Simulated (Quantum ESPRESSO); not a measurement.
# Ba2SeS (invented, started as alpha-NaFeO2): deformation potentials from strained cells

Aim: how do the band edges of Ba2SeS (invented, started as alpha-NaFeO2) move and split under small strains? The cell was relaxed beforehand at this level; its volume lies 1.0 % over that of the starting entry.

Main program and level: Quantum ESPRESSO 7.5; DFT PBE, scalar-relativistic, plane waves, SG15 norm-conserving pseudopotentials.

## (1) Starting point

Symmetry: R-3m, No. 166, trigonal system. The conventional cell has a = 4.624 Å, b = 4.624 Å, c = 22.669 Å, α = 90.00°, β = 90.00°, γ = 120.00°. S has 6 Ba at 3.23 Å nearest. Nearest to Se lie 6 Ba at 3.31 Å. Nearest to Ba lie 3 S at 3.23 Å and 3 Se at 3.31 Å. Farther neighbours and most contacts between anions are not listed.

## (2) Ground state

The self-consistent density of the unstrained cell, on which its band runs build.

Contents of scf.in:

```
&control
   calculation = 'scf'
   prefix = 'x'
   outdir = './tmp'
   pseudo_dir = './pseudo'
   tprnfor = .true.
   tstress = .true.
/
&system
   ibrav = 0
   nat = 4
   ntyp = 3
   ecutwfc = 60.0
   occupations = 'fixed'
   nbnd = 18
/
&electrons
   conv_thr = 1.0d-12
   mixing_beta = 0.7
   electron_maxstep = 100
/
ATOMIC_SPECIES
 S      32.0600  S.upf
 Se     78.9710  Se.upf
 Ba    137.3270  Ba.upf
CELL_PARAMETERS angstrom
     2.311898131    1.334775008    7.556345925
    -2.311898131    1.334775008    7.556345925
     0.000000000   -2.669550017    7.556345925
ATOMIC_POSITIONS crystal
 S      0.000000000   0.000000000   0.000000000
 Se     0.500000000   0.500000000   0.500000000
 Ba     0.252774917   0.252774917   0.252774917
 Ba     0.747225083   0.747225083   0.747225083
K_POINTS automatic
 6 6 6 0 0 0
```

The run is started by

```bash
$ OMP_NUM_THREADS=1 mpirun -n 4 pw.x -nk 4 -in scf.in > scf.out
```

The program printed:

```text
Program PWSCF v.7.5

     This program is part of the open-source Quantum ESPRESSO suite
     for quantum simulation of materials; please cite
         "P. Giannozzi et al., J. Phys.:Condens. Matter 21 395502 (2009);
         "P. Giannozzi et al., J. Phys.:Condens. Matter 29 465901 (2017);
         "P. Giannozzi et al., J. Chem. Phys. 152 154105 (2020);
     in publications or presentations arising from this work. More details at

     Message from routine setup:
[...]
Total force =     0.000017     Total SCF correction =     0.000002

     Computing stress (Cartesian axis) and pressure

          total   stress  (Ry/bohr**3)                   (kbar)     P=        0.01
  -0.00000021  -0.00000000  -0.00000000           -0.03       -0.00       -0.00
  -0.00000000  -0.00000021  -0.00000000           -0.00       -0.03       -0.00
  -0.00000000  -0.00000000   0.00000070           -0.00       -0.00        0.10

     Writing all to output data dir ./tmp/x.save/ :
     XML data file, charge density, pseudopotentials, collected wavefunctions

   JOB DONE.
[key lines of the parts left out:]
!    total energy              =    -142.90685805 Ry
convergence has been achieved in  13 iterations
```

Run time: 62 s. Hardware: 4 MPI ranks of AMD EPYC 9R14 (Zen 4), shared host; peak memory 0.18 GiB.

This step gave:

| Item | Value |
| --- | --- |
| free energy | -1944.3469 eV |
| energy per atom | -486.0867 eV |
| volume per atom | 34.98 Å³ |
| pressure | 0.001333 GPa |
| gap on the ground-state mesh | 2.076 eV |

At this level the gap is 2.08 eV on the k-mesh of the self-consistent run, which can miss the band edges.

## (3) Effective masses

The curvature is taken from levels at small steps around each extremum, in 13 directions and at two step lengths.

Contents of bands.in:

```
&control
  verbosity = 'high'
   calculation = 'bands'
   prefix = 'x'
   outdir = './tmp'
   pseudo_dir = './pseudo'
/
&system
  nbnd = 26
   ibrav = 0
   nat = 4
   ntyp = 3
   ecutwfc = 60.0
   occupations = 'fixed'
/
&electrons
  diago_full_acc = .true.
  diago_thr_init = 1.0d-9
   conv_thr = 1.0d-12
   mixing_beta = 0.7
   electron_maxstep = 100
/
ATOMIC_SPECIES
 S      32.0600  S.upf
 Se     78.9710  Se.upf
 Ba    137.3270  Ba.upf
CELL_PARAMETERS angstrom
     2.311898131    1.334775008    7.556345925
    -2.311898131    1.334775008    7.556345925
     0.000000000   -2.669550017    7.556345925
ATOMIC_POSITIONS crystal
 S      0.000000000   0.000000000   0.000000000
 Se     0.500000000   0.500000000   0.500000000
 Ba     0.252774917   0.252774917   0.252774917
 Ba     0.747225083   0.747225083   0.747225083
K_POINTS crystal
 159
   0.000000000 -0.500000000 -0.500000000 1
   0.014718001 -0.514718001 -0.500000000 1
   0.008497442 -0.491502558 -0.516994883 1
   0.048105192 -0.451894808 -0.451894808 1
   0.016415797 -0.504398599 -0.512017197 1
   0.004398599 -0.516415797 -0.487982803 1
   0.044422706 -0.476391690 -0.465984492 1
  -0.023608310 -0.544422706 -0.534015508 1
      [... 151 more points cut here ...]
```

The run is started by

```bash
$ OMP_NUM_THREADS=1 mpirun -n 4 pw.x -nk 4 -in bands.in > bands.out
```

The program printed:

```text
[banner, memory and clock lines left out]
Program PWSCF v.7.5

     Atomic positions and unit cell read from directory:
     ./tmp/x.save/

     Message from routine setup:
     using ibrav=0 with symmetry is DISCOURAGED, use correct ibrav instead

     G-vector sticks info

     bravais-lattice index     =            0
     lattice parameter (alat)  =      15.1443  a.u.
     unit-cell volume          =     944.1401 (a.u.)^3
     number of atoms/cell      =            4
     number of atomic types    =            3
     number of electrons       =        32.00
[...]
k = 0.9176 0.5003-0.3535 (  7420 PWs)   bands (ev):

[...]
12.5826  12.6681

          k = 0.8666 0.5514-0.3535 (  7421 PWs)   bands (ev):

[...]
12.5684  12.6595

          k = 0.8666 0.5003-0.3025 (  7418 PWs)   bands (ev):

[...]
12.5852  12.6670

     [... levels at further points cut ...]
          k = 0.9255 0.4414-0.4124 (  7427 PWs)   bands (ev):

[...]
-4.9197  -3.9567   3.6171   4.4723   4.4894   4.8778   5.2586   5.3060
     7.6708  10.5460  10.8969  11.1669  11.2887  11.4426  11.6290  12.3582
    12.5794  12.6443

     XML data file, pseudopotentials, collected wavefunctions
```

Run time: 5.4 min. Hardware: 4 MPI ranks; peak memory 0.12 GiB.

Numbers from this step:

| Item | Value |
| --- | --- |
| gap | 2.076 eV |
| least direct gap at the extrema | 2.255 eV |

Principal masses from central differences at 0.008 and 0.03 1/Å; none where several bands meet, where no mass tensor could be fitted or where the gap at the point is too small for a parabola; 0.04 and 0.08 1/Å away from Γ, extrapolated to zero step, since the plane-wave count jumps with k. Band extrema:

| band | point | k1 | k2 | k3 | valleys in the zone | degeneracy | E - E_VBM (eV) | direct gap there (eV) | m1 (m_e) | m2 (m_e) | m3 (m_e) | DOS mass of one valley (m_e) | conductivity mass (m_e) | non-parabolicity (1/eV) |
| --- | --- | --- | --- | --- | --- | --- | --- | --- | --- | --- | --- | --- | --- | --- |
| conduction | F | 0 | -0.5 | -0.5 | 3 | 1 | 2.076 | 2.255 | 0.325 | 0.329 | 1.31 | 0.519 | 0.436 | - |
| valence | Γ | 0 | 0 | 0 | 1 | 2 | 0 | 3.241 | - | - | - | - | - | - |
| valence | F | 0 | -0.5 | -0.5 | 3 | 1 | -0.1782 | 2.255 | 0.36 | 0.851 | 12 | 1.54 | 0.744 | - |

The refined gap is 2.076 eV, within a few meV of the value on the ground-state mesh. Spin–orbit coupling is left out, and with these heavy atoms it can move the edges and change the masses.

## (4) Ground state of the strained cell: uniform, +1 %

Uniform scaling of the cell gives the volume potentials and the stiffness against it.

The cell differs from the one that the last finished run ended in (a 8.014 → 8.094 Å, b 8.014 → 8.094 Å, c 8.014 → 8.094 Å).

Contents of relax.in:

```
&control
   calculation = 'relax'
   prefix = 'x'
   outdir = './tmp'
   pseudo_dir = './pseudo'
   tprnfor = .true.
   tstress = .true.
   forc_conv_thr = 1.5d-04
   etot_conv_thr = 1.0d-06
   nstep = 40
/
&system
   ibrav = 0
   nat = 4
   ntyp = 3
   ecutwfc = 60.0
   occupations = 'fixed'
   nbnd = 18
/
&electrons
   conv_thr = 1.0d-10
   mixing_beta = 0.7
   electron_maxstep = 100
/
&ions
/
ATOMIC_SPECIES
 S      32.0600  S.upf
 Se     78.9710  Se.upf
 Ba    137.3270  Ba.upf
CELL_PARAMETERS angstrom
     2.335017112    1.348122758    7.631909384
    -2.335017112    1.348122758    7.631909384
     0.000000000   -2.696245517    7.631909384
ATOMIC_POSITIONS crystal
 S      0.000000000   0.000000000   0.000000000
 Se     0.500000000   0.500000000   0.500000000
 Ba     0.252774917   0.252774917   0.252774917
 Ba     0.747225083   0.747225083   0.747225083
K_POINTS automatic
 6 6 6 0 0 0
```

The run is started by

```bash
$ OMP_NUM_THREADS=1 mpirun -n 4 pw.x -nk 4 -in relax.in > relax.out
```

The program printed:

```text
[banner, memory and clock lines left out]
Program PWSCF v.7.5

     Message from routine setup:
     using ibrav=0 with symmetry is DISCOURAGED, use correct ibrav instead

     G-vector sticks info

     bravais-lattice index     =            0
     lattice parameter (alat)  =      15.2958  a.u.
     unit-cell volume          =     972.7485 (a.u.)^3
     number of atoms/cell      =            4
     number of atomic types    =            3
     number of electrons       =        32.00
[...]
bfgs converged in   4 scf cycles and   3 bfgs steps
     (criteria: energy <  1.0E-06 Ry, force <  1.5E-04 Ry/Bohr)

     End of BFGS Geometry Optimization

     Final energy             =    -142.9058005795 Ry

     File ./tmp/x.bfgs deleted, as requested
Begin final coordinates

ATOMIC_POSITIONS (crystal)
[...]
Ba               0.2527442737        0.2527442737        0.2527442737
Ba               0.7472557263        0.7472557263        0.7472557263
End final coordinates

     XML data file, charge density, pseudopotentials, collected wavefunctions
[key lines of the parts left out:]
!    total energy              =    -142.90580058 Ry
convergence has been achieved in   7 iterations
```

It took 1.9 min on 4 MPI ranks; peak memory 0.18 GiB.

Hardly anything moved in the relaxation; the energy changed by under 0.2 meV an atom.

## (5) Strained cell: uniform, +1 %

The levels at the band extrema in this cell.

Contents of bands.in:

```
&control
  verbosity = 'high'
   calculation = 'bands'
   prefix = 'x'
   outdir = './tmp'
   pseudo_dir = './pseudo'
/
&system
  nbnd = 24
   ibrav = 0
   nat = 4
   ntyp = 3
   ecutwfc = 60.0
   occupations = 'fixed'
/
&electrons
  diago_full_acc = .true.
  diago_thr_init = 1.0d-9
   conv_thr = 1.0d-10
   mixing_beta = 0.7
   electron_maxstep = 100
/
ATOMIC_SPECIES
 S      32.0600  S.upf
 Se     78.9710  Se.upf
 Ba    137.3270  Ba.upf
CELL_PARAMETERS angstrom
     2.335017112    1.348122758    7.631909384
    -2.335017112    1.348122758    7.631909384
     0.000000000   -2.696245517    7.631909384
ATOMIC_POSITIONS crystal
 S      0.000000000   0.000000000   0.000000000
 Se     0.500000000   0.500000000   0.500000000
 Ba     0.252744274   0.252744274   0.252744274
 Ba     0.747255726   0.747255726   0.747255726
K_POINTS crystal
 4
   0.000000000  0.500000000  0.500000000 1
   0.500000000  0.000000000  0.500000000 1
   0.500000000  0.500000000  0.000000000 1
   0.000000000  0.000000000  0.000000000 1
```

The run is started by

```bash
$ OMP_NUM_THREADS=1 mpirun -n 4 pw.x -nk 4 -in bands.in > bands.out
```

The program printed:

```text
[banner, memory and clock lines left out]
Program PWSCF v.7.5

     Atomic positions and unit cell read from directory:
     ./tmp/x.save/

     Message from routine setup:
     using ibrav=0 with symmetry is DISCOURAGED, use correct ibrav instead

     G-vector sticks info

     bravais-lattice index     =            0
     lattice parameter (alat)  =      15.2958  a.u.
     unit-cell volume          =     972.7485 (a.u.)^3
     number of atoms/cell      =            4
     number of atomic types    =            3
     number of electrons       =        32.00
[...]
-21.0761 -21.0674  -7.0555  -6.5422  -6.3327  -6.3313  -6.2219  -6.2210
    -5.1835  -4.2858   3.3812   4.2411   4.2581   4.5873   5.0323   5.0645
     7.3714  10.3251  10.5301  10.6970  10.8300  11.1398  11.1403  12.1498

          k = 0.8666-0.5003 0.3535 (  7648 PWs)   bands (ev):

[...]
k =-0.0000 1.0007 0.3535 (  7648 PWs)   bands (ev):

[...]
k = 0.0000 0.0000 0.0000 (  7667 PWs)   bands (ev):

[...]
-5.2794  -4.2905   3.3812   4.2321   4.2321   5.2065   5.2537   5.2537
     8.3598   8.9762   8.9762   8.9812   9.8105   9.8105  10.3522  10.5163

     XML data file, pseudopotentials, collected wavefunctions
```

Elapsed: 8.2 s, on 4 MPI ranks; peak memory 0.18 GiB.

From the highest filled level of the list; bands 1 to 16 are filled. Levels at the listed points:

| k1 | k2 | k3 | band 14 (eV) | band 15 (eV) | band 16 (eV) | band 17 (eV) | band 18 (eV) | band 19 (eV) |
| --- | --- | --- | --- | --- | --- | --- | --- | --- |
| 0 | 0.5 | 0.5 | -0.6664 | -0.2214 | -0.1893 | 2.118 | 5.071 | 5.276 |
| 0.5 | 0 | 0.5 | -0.6664 | -0.2214 | -0.1893 | 2.118 | 5.071 | 5.276 |
| 0.5 | 0.5 | 0 | -0.6664 | -0.2214 | -0.1893 | 2.118 | 5.071 | 5.276 |
| 0 | 0 | 0 | -0.0472 | 0 | 0 | 3.106 | 3.723 | 3.723 |

## (6) Ground state of the strained cell: uniform, -1 %

The opposite sign, so that central differences cancel the even orders.

The cell differs from the one that the last finished run ended in (a 8.094 → 7.934 Å, b 8.094 → 7.934 Å, c 8.094 → 7.934 Å).

relax.in: that of step 4 with these lines changed.

```diff
@@ -31,5 +31,5 @@
 CELL_PARAMETERS angstrom
-     2.335017112    1.348122758    7.631909384
-    -2.335017112    1.348122758    7.631909384
-     0.000000000   -2.696245517    7.631909384
+     2.288779150    1.321427258    7.480782466
+    -2.288779150    1.321427258    7.480782466
+     0.000000000   -2.642854517    7.480782466
 ATOMIC_POSITIONS crystal
```

The run is started by

```bash
$ OMP_NUM_THREADS=1 mpirun -n 4 pw.x -nk 4 -in relax.in > relax.out
```

The program printed:

```text
[banner, memory and clock lines left out]
Program PWSCF v.7.5

     Message from routine setup:
     using ibrav=0 with symmetry is DISCOURAGED, use correct ibrav instead

     G-vector sticks info

     bravais-lattice index     =            0
     lattice parameter (alat)  =      14.9929  a.u.
     unit-cell volume          =     916.0982 (a.u.)^3
     number of atoms/cell      =            4
     number of atomic types    =            3
     number of electrons       =        32.00
[...]
bfgs converged in   4 scf cycles and   3 bfgs steps
     (criteria: energy <  1.0E-06 Ry, force <  1.5E-04 Ry/Bohr)

     End of BFGS Geometry Optimization

     Final energy             =    -142.9056788867 Ry

     File ./tmp/x.bfgs deleted, as requested
Begin final coordinates

ATOMIC_POSITIONS (crystal)
[...]
Ba               0.2528076951        0.2528076951        0.2528076951
Ba               0.7471923049        0.7471923049        0.7471923049
End final coordinates

     XML data file, charge density, pseudopotentials, collected wavefunctions
[key lines of the parts left out:]
!    total energy              =    -142.90567889 Ry
convergence has been achieved in   7 iterations
```

Elapsed: 1.9 min, on 4 MPI ranks; peak memory 0.18 GiB; 7.7 min of CPU time.

No atom moved by 0.005 Å in the relaxation.

## (7) Strained cell: uniform, -1 %

bands.in: that of step 5 with these lines changed.

```diff
@@ -27,5 +27,5 @@
 CELL_PARAMETERS angstrom
-     2.335017112    1.348122758    7.631909384
-    -2.335017112    1.348122758    7.631909384
-     0.000000000   -2.696245517    7.631909384
+     2.288779150    1.321427258    7.480782466
+    -2.288779150    1.321427258    7.480782466
+     0.000000000   -2.642854517    7.480782466
 ATOMIC_POSITIONS crystal
@@ -33,4 +33,4 @@
  Se     0.500000000   0.500000000   0.500000000
- Ba     0.252744274   0.252744274   0.252744274
- Ba     0.747255726   0.747255726   0.747255726
+ Ba     0.252807695   0.252807695   0.252807695
+ Ba     0.747192305   0.747192305   0.747192305
 K_POINTS crystal
```

The run is started by

```bash
$ OMP_NUM_THREADS=1 mpirun -n 4 pw.x -nk 4 -in bands.in > bands.out
```

The program printed:

```text
[banner, memory and clock lines left out]
Program PWSCF v.7.5

     Atomic positions and unit cell read from directory:
     ./tmp/x.save/

     Message from routine setup:
     using ibrav=0 with symmetry is DISCOURAGED, use correct ibrav instead

     G-vector sticks info

     bravais-lattice index     =            0
     lattice parameter (alat)  =      14.9929  a.u.
     unit-cell volume          =     916.0982 (a.u.)^3
     number of atoms/cell      =            4
     number of atomic types    =            3
     number of electrons       =        32.00
[...]
-20.3161 -20.3044  -6.5549  -5.8842  -5.6199  -5.6180  -5.4779  -5.4767
    -4.7205  -3.5732   3.8051   4.6866   4.7033   5.1889   5.6063   5.6381
     7.8327  11.0211  11.2855  11.5429  11.5894  11.9105  11.9113  12.9993

          k = 0.8666-0.5003 0.3535 (  7172 PWs)   bands (ev):

[...]
k = 0.0000 1.0007 0.3535 (  7172 PWs)   bands (ev):

[...]
k = 0.0000 0.0000 0.0000 (  7247 PWs)   bands (ev):

[...]
-4.8140  -3.5777   3.8047   4.6747   4.6747   5.7535   5.8029   5.8029
     9.1845   9.5426   9.5426   9.5487  10.4422  10.4422  11.0476  11.2674

     XML data file, pseudopotentials, collected wavefunctions
```

Wall time 8.6 s (4 MPI ranks); peak memory 0.18 GiB.

From the highest filled level of the list; bands 1 to 16 are filled. Levels at the listed points:

| k1 | k2 | k3 | band 14 (eV) | band 15 (eV) | band 16 (eV) | band 17 (eV) | band 18 (eV) | band 19 (eV) |
| --- | --- | --- | --- | --- | --- | --- | --- | --- |
| 0 | 0.5 | 0.5 | -0.6141 | -0.1967 | -0.1649 | 2.03 | 5.218 | 5.483 |
| 0.5 | 0 | 0.5 | -0.6141 | -0.1967 | -0.1649 | 2.03 | 5.218 | 5.483 |
| 0.5 | 0.5 | 0 | -0.6141 | -0.1967 | -0.1649 | 2.03 | 5.218 | 5.483 |
| 0 | 0 | 0 | -0.0495 | 0 | 0 | 3.381 | 3.74 | 3.74 |

## (8) Ground state of the strained cell: along z, +1 %

A stretch along z gives the potentials and stresses for that axis.

The cell differs from the one that the last finished run ended in (a 7.934 → 8.085 Å, b 7.934 → 8.085 Å, c 7.934 → 8.085 Å, α 33.5 → 33.2°, β 33.5 → 33.2°, γ 33.5 → 33.2°).

relax.in: that of step 6 with these lines changed.

```diff
@@ -31,5 +31,5 @@
 CELL_PARAMETERS angstrom
-     2.288779150    1.321427258    7.480782466
-    -2.288779150    1.321427258    7.480782466
-     0.000000000   -2.642854517    7.480782466
+     2.311898131    1.334775008    7.631909384
+    -2.311898131    1.334775008    7.631909384
+     0.000000000   -2.669550017    7.631909384
 ATOMIC_POSITIONS crystal
```

The run is started by

```bash
$ OMP_NUM_THREADS=1 mpirun -n 4 pw.x -nk 4 -in relax.in > relax.out
```

The program printed:

```text
[banner, memory and clock lines left out]
Program PWSCF v.7.5

     Message from routine setup:
     using ibrav=0 with symmetry is DISCOURAGED, use correct ibrav instead

     G-vector sticks info

     bravais-lattice index     =            0
     lattice parameter (alat)  =      15.2791  a.u.
     unit-cell volume          =     953.5815 (a.u.)^3
     number of atoms/cell      =            4
     number of atomic types    =            3
     number of electrons       =        32.00
[...]
bfgs converged in   4 scf cycles and   3 bfgs steps
     (criteria: energy <  1.0E-06 Ry, force <  1.5E-04 Ry/Bohr)

     End of BFGS Geometry Optimization

     Final energy             =    -142.9066747185 Ry

     File ./tmp/x.bfgs deleted, as requested
Begin final coordinates

ATOMIC_POSITIONS (crystal)
[...]
Ba               0.2527533497        0.2527533497        0.2527533497
Ba               0.7472466503        0.7472466503        0.7472466503
End final coordinates

     XML data file, charge density, pseudopotentials, collected wavefunctions
[key lines of the parts left out:]
!    total energy              =    -142.90667472 Ry
convergence has been achieved in   6 iterations
```

Elapsed: 1.8 min, on 4 MPI ranks; peak memory 0.18 GiB.

Hardly anything moved in the relaxation; the energy changed by under 0.2 meV an atom.

[end of part 1 of 2]

[Launcher and loader lines and one remark on files are left out of these logs.]

[Logs are printed without paths, hosts, clocks, repeated set-up lines and the standing remarks that a program may print on its own settings, such as how far it seeks lower states.]

[Hosts, paths, dates, database ids (printed as entryN), source tags and the programs' standing remarks are cut or masked in the printed files.]
